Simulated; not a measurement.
## GaS/GaS (GaSe type bilayer): the gap up the ladder of methods

Aim: the gap of GaS/GaS (GaSe type bilayer) at several levels of theory on one structure, with the time that each takes.

Method: density functionals, hybrids and G0W0, plane waves, PAW.

Most raw output is cut from this account.

### Step 1. The starting structure

The cell holds 8 atoms: 4 Ga and 4 S. Its edges and angles: a = 3.591 Å, b = 3.591 Å, c = 49.100 Å, α = 90.0°, β = 90.0°, γ = 120.0°. Regions: layer 1 (GaS), 4 atoms (2 Ga and 2 S); layer 2 (GaS), 4 atoms (2 Ga and 2 S). Vacuum lies along c.

The structure was relaxed with PBE-D3(BJ). The runs that relaxed it are not among those shown. The Coulomb interaction is cut off across the vacuum.

The logs state that the PAW files were generated under PBE.

### Step 2. PBE on the 6×6×1 mesh

Levels along a band path and on the mesh show where this functional puts the band edges.

This step: DFT, PBE, plane waves, PAW; PAW set soft_1.

File input.yaml:

```yaml
crystal:
  lattice:
    - [3.5909812061, 0.0, 0.0]
    - [-1.795490603, 3.109880949, 0.0]
    - [0.0, 0.0, 49.1]
  atoms:
    - { symbol: Ga, position: [0.3333333333, 0.6666666667, 0.4404064274] }
    - { symbol: Ga, position: [0.3333333333, 0.6666666667, 0.3905247651] }
    - { symbol: S, position: [0.6666666667, 0.3333333333, 0.4626274404] }
    - { symbol: S, position: [0.6666666667, 0.3333333333, 0.3682742222] }
    - { symbol: Ga, position: [0.0, 0.0, 0.6094752349] }
    - { symbol: Ga, position: [0.0, 0.0, 0.5595935726] }
    - { symbol: S, position: [0.6666666667, 0.3333333333, 0.6317257778] }
    - { symbol: S, position: [0.6666666667, 0.3333333333, 0.5373725596] }
  periodic: [true, true, false]
kpoints:
  mp_grid: { grid: [6, 6, 1] }
  band_path:
    path:
      - [0, 0, 0]
      - [0.5, 0, 0]
      - [0.3333333333333, 0.3333333333333, 0]
      - [0, 0, 0]
    npoints: 10
hamiltonian:
  xc: pbe
  pseudopotentials: { kind: paw, paw: { folder: soft_1 } }
scf:
  occupations: { method: fermi_dirac, width: 0.02 }
  n_extra_bands: 6
output:
  eigenvalues: true
  write_density: true
  write_potential: true
  elf: true
  volumetric_format: npy
```

Run with:

```console
$ dft run input.yaml --threads 4 --pin off --max-ram 17510MiB --backend cpu --events-out ev --progress --plain --runs-dir out
```

Elapsed: 18 s, on 4 threads of Arm Neoverse N1, shared host; peak memory 1 GiB.

This step gave:

```yaml
filled_bands: 38
gap: 2.227 eV
valence_top_at: k = (0.067, 0.067, 0.000)
conduction_bottom_at: M
least_direct_gap: 2.346 eV
cell_height: 49.10 Å
thickness_between_outer_atoms: 12.94 Å
ionisation_potential_top_face: 6.040 eV
electron_affinity_top_face: 3.813 eV
```

Over mesh and path the gap is 2.227 eV, from k = (0.067, 0.067, 0.000) to k = (0.500, 0.000, 0.000). The least direct gap found is 2.346 eV, at k = Γ. On the 6×6×1 mesh alone the same run gives 2.238 eV, so that mesh misses an edge of PBE: 2.238 − 2.227 = +0.011 eV. The program's warnings for this run: xc potential rough in thin density.

### Step 3. PBE+SOC on the 6×6×1 mesh

This run has two-component orbitals with spin-orbit coupling.

This step: DFT, PBE with spin-orbit coupling, plane waves, PAW; PAW set soft_1.

Edit input.yaml of step 2 so:

```diff
@@ -19,18 +19,17 @@
     path:
-      - [0, 0, 0]
-      - [0.5, 0, 0]
-      - [0.3333333333333, 0.3333333333333, 0]
-      - [0, 0, 0]
-    npoints: 10
+      - [0.0, 0.0, 0.0]
+      - [0.5, 0.0, 0.0]
+      - [0.3333333333, 0.3333333333, 0.0]
+      - [0.0666666667, 0.0666666667, 0.0]
+    npoints: 1
 hamiltonian:
   xc: pbe
-  pseudopotentials: { kind: paw, paw: { folder: soft_1 } }
+  pseudopotentials: { kind: paw_fr, paw: { folder: soft_1 } }
 scf:
-  occupations: { method: fermi_dirac, width: 0.02 }
-  n_extra_bands: 6
+  occupations: { method: fixed }
+  n_extra_bands: 12
+magnetization:
+  noncollinear: true
+  spin_orbit: true
 output:
   eigenvalues: true
-  write_density: true
-  write_potential: true
-  elf: true
-  volumetric_format: npy
```

The job ended after 76 s (4 threads; peak memory 2.9 GiB; 5 min of CPU time).

This step gave:

| Item | Value |
| --- | --- |
| gap | 2.226 eV |
| valence top at | k = (0.067, 0.067, 0.000) |
| conduction bottom at | M |
| least direct gap | 2.344 eV |
| cell height | 49.10 Å |
| thickness between outer atoms | 12.94 Å |
| ionisation potential (top face) | 6.038 eV |
| electron affinity (top face) | 3.813 eV |

Over mesh and listed points the gap is 2.226 eV, from k = (0.067, 0.067, 0.000) to k = (0.500, 0.000, 0.000). The least direct gap found is 2.344 eV, at k = Γ. On the 6×6×1 mesh alone the same run gives 2.237 eV, so that mesh misses an edge of PBE+SOC: 2.237 − 2.226 = +0.011 eV. PBE+SOC against PBE: 2.226 − 2.227 = −0.001 eV, with the same mesh, set of files (read in its fully relativistic form for the spin-orbit run) and cutoff, and both edges at the same k points. The spin-orbit run sees mesh and listed points alone, so its gap is an upper bound: the coupling can move an edge off these points, and the change over the zone, its sign included where it is small, is not known.

### Step 4. HSE06 on the 6×6×1 mesh

HSE06 mixes in a quarter of exact exchange at short range.

This step: DFT, HSE06, plane waves, PAW; PAW set soft_1.

Edit input.yaml of step 3 so:

```diff
@@ -25,10 +25,7 @@
 hamiltonian:
-  xc: pbe
-  pseudopotentials: { kind: paw_fr, paw: { folder: soft_1 } }
+  xc: hse06
+  pseudopotentials: { kind: paw, paw: { folder: soft_1 } }
 scf:
   occupations: { method: fixed }
-  n_extra_bands: 12
-magnetization:
-  noncollinear: true
-  spin_orbit: true
+  n_extra_bands: 6
 output:
```

Wall time 6.1 min (4 threads); peak memory 9.7 GiB; 23 min of CPU time.

Numbers from this step:

- gap: 2.973 eV
- valence top at: k = (0.067, 0.067, 0.000)
- conduction bottom at: M
- least direct gap: 3.347 eV
- ionisation potential (top face): 6.631 eV
- electron affinity (top face): 3.659 eV
- exact-exchange fraction: 0.25

Over mesh and listed points the gap is 2.973 eV, from k = (0.067, 0.067, 0.000) to k = (0.500, 0.000, 0.000). The least direct gap found is 3.347 eV, at k = Γ. On the 6×6×1 mesh alone the same run gives 2.987 eV, so that mesh misses an edge of HSE06: 2.987 − 2.973 = +0.014 eV. HSE06 against PBE: 2.973 − 2.227 = +0.746 eV, with the same mesh, files and cutoff, and both edges at the same k points.

### Step 5. G0W0@PBE, 6×6×1 mesh, 507 empty bands, screening to 55 eV, PAW set soft_1 files

G0W0 replaces the xc potential by a self-energy built once from the orbitals of the start. Levels are corrected in the window of bands that the input names, at points of the mesh.

This step: G0W0 on PBE, plane waves, PAW; PAW set soft_1.

Edit input.yaml of step 4 so:

```diff
@@ -17,11 +17,4 @@
   mp_grid: { grid: [6, 6, 1] }
-  band_path:
-    path:
-      - [0.0, 0.0, 0.0]
-      - [0.5, 0.0, 0.0]
-      - [0.3333333333, 0.3333333333, 0.0]
-      - [0.0666666667, 0.0666666667, 0.0]
-    npoints: 1
 hamiltonian:
-  xc: hse06
+  xc: pbe
   pseudopotentials: { kind: paw, paw: { folder: soft_1 } }
@@ -29,4 +22,8 @@
   occupations: { method: fixed }
-  n_extra_bands: 6
-output:
-  eigenvalues: true
+  convergence: { dr2_threshold: 1.0e-10 }
+gw:
+  n_empty_bands: 507
+  ecut_chi: 55.0
+  qp_bands: [v2, c2]
+  qp_kpoints: band_edges
+  screening: { model: contour_deformation }
```

It took 12 min on 4 threads; peak memory 4.4 GiB.

Numbers from this step:

* bands summed: 545
* plane waves in the screening matrix: 503
* G0W0 gap over the corrected points: 3.253 eV
* k of the valence top: 0, 0.1667, 0
* k of the conduction bottom: 0, -0.5, 0
* starting gap on the mesh: 2.238 eV
* Z at the valence top: 0.7645
* Z at the conduction bottom: 0.7900
* least direct G0W0 gap over the corrected points: 3.723 eV

Over all 7 irreducible mesh points the G0W0 gap is 3.253 eV, from k = (0.000, 0.167, 0.000) to k = (0.000, -0.500, 0.000). The PBE gap of this run on the mesh is 2.238 eV. The two states that bound the G0W0 gap lie that far apart at the start, so the correction of the gap is 3.253 − 2.238 = +1.015 eV.

### Step 6. All levels together

Each gap is the least one over the points named; times are wall times on shared hosts, not benchmarks. A G0W0 time includes the run's own self-consistent start. Runs with listed points see these and the mesh alone, so an edge that moves elsewhere is missed. Rows marked * are further runs, not shown as steps, whose inputs differ from the G0W0 step on the same start in the columns given; solver thresholds can differ too. Symmetry makes (0.500, 0.000, 0.000) and (0.000, -0.500, 0.000) one point.

```
    level   mesh       files, cutoff  bands summed, screening                         points  gap (eV)            valence top       conduction bottom  least direct gap (eV)     time
      PBE  6×6×1  soft_1 PAW, 420 eV                        -                  mesh and path     2.227  (0.067, 0.067, 0.000)   (0.500, 0.000, 0.000)                  2.346     18 s
  PBE+SOC  6×6×1  soft_1 PAW, 420 eV                        -         mesh and listed points     2.226  (0.067, 0.067, 0.000)   (0.500, 0.000, 0.000)                  2.344     76 s
    HSE06  6×6×1  soft_1 PAW, 420 eV                        -         mesh and listed points     2.973  (0.067, 0.067, 0.000)   (0.500, 0.000, 0.000)                  3.347  6.1 min
G0W0@PBE*  6×6×1  soft_1 PAW, 420 eV               242, 30 eV  all 7 irreducible mesh points     3.155  (0.000, 0.167, 0.000)  (0.000, -0.500, 0.000)                  3.700  3.3 min
 G0W0@PBE  6×6×1  soft_1 PAW, 420 eV               545, 55 eV  all 7 irreducible mesh points     3.253  (0.000, 0.167, 0.000)  (0.000, -0.500, 0.000)                  3.723   12 min
```

### Step 7. What came out

| Quantity | Value |
| --- | --- |
| PBE, over mesh and path | 2.227 eV |
| PBE+SOC, over mesh and listed points | 2.226 eV |
| HSE06, over mesh and listed points | 2.973 eV |
| G0W0@PBE (545 bands, 6×6×1), over all 7 irreducible mesh points | 3.253 eV |
| known limits | finite bands, screening cutoff and k mesh; no spin-orbit coupling in G0W0; d shells not analysed; screening cutoff under 40 eV in some runs |

In words: The rows run from 2.226 eV (PBE+SOC) to 3.253 eV (G0W0@PBE (545 bands, 6×6×1)). They differ in bands and screening cutoff of G0W0 and the points over which the gap was sought as well as in level, so only pairs that share these are like for like. PBE+SOC against PBE: 2.226 − 2.227 = −0.001 eV, with the same mesh, set of files (read in its fully relativistic form for the spin-orbit run) and cutoff, and both edges at the same k points. The spin-orbit run sees mesh and listed points alone, so its gap is an upper bound: the coupling can move an edge off these points, and the change over the zone, its sign included where it is small, is not known. HSE06 against PBE: 2.973 − 2.227 = +0.746 eV, with the same mesh, files and cutoff, and both edges at the same k points. G0W0@PBE (545 bands, 6×6×1) moves the gap of its own start on the mesh by 3.253 − 2.238 = +1.015 eV, between the same two levels. Over mesh and path, PBE puts the valence top at k = (0.067, 0.067, 0.000), where no G0W0 correction was computed. The G0W0 gap over the whole zone is therefore not known from this run; at its settings it can only be equal to or under the 3.253 eV found, and no correction is carried over from another point. For the start itself the gap is 2.227 eV over mesh and path and 2.238 eV on the mesh of the G0W0 run. What spin-orbit coupling does to the G0W0 levels was not computed, so no sum with the G0W0 gap is formed. For G0W0@PBE: from 242 bands and 30 eV to 545 bands and 55 eV the gap moves by 3.253 − 3.155 = +0.098 eV; bands and screening cutoff rise together, so their parts are not told apart. Two runs can't test a law of convergence, so the limit is not known. The G0W0 runs are scalar-relativistic. One-shot GW is known to converge slowly in bands for compounds with shallow d shells. The cell holds Ga; the filling of the d shell and its place against the gap were not analysed here. No pair of G0W0 runs that differ in the mesh alone is shown (6×6×1 is a supercell whose nearest images lie 22 Å apart), so the error from the mesh is not known here. G0W0 is shown with one set of atomic data (soft_1 PAW), so the error from the files is not known here. A screening cutoff under 40 eV is crude: G0W0@PBE with 242 bands at 30 eV.

[Paths, hosts, dates, memory and timing lines, banners, echoed tables and standing remarks are left out of the program output.]

[Logs are printed without paths, hosts, clocks, repeated set-up lines and the standing remarks that a program may print on its own settings, such as how far it seeks lower states.]

[Runs of the session that timed out or met a known fault of the program may be left out.]

[Cells called generated may have been cut or substituted from an entry of the Crystallography Open Database or the Materials Project.]

[Hosts, paths, dates, database ids (printed as entryN), source tags and the programs' standing remarks are cut or masked in the printed files.]
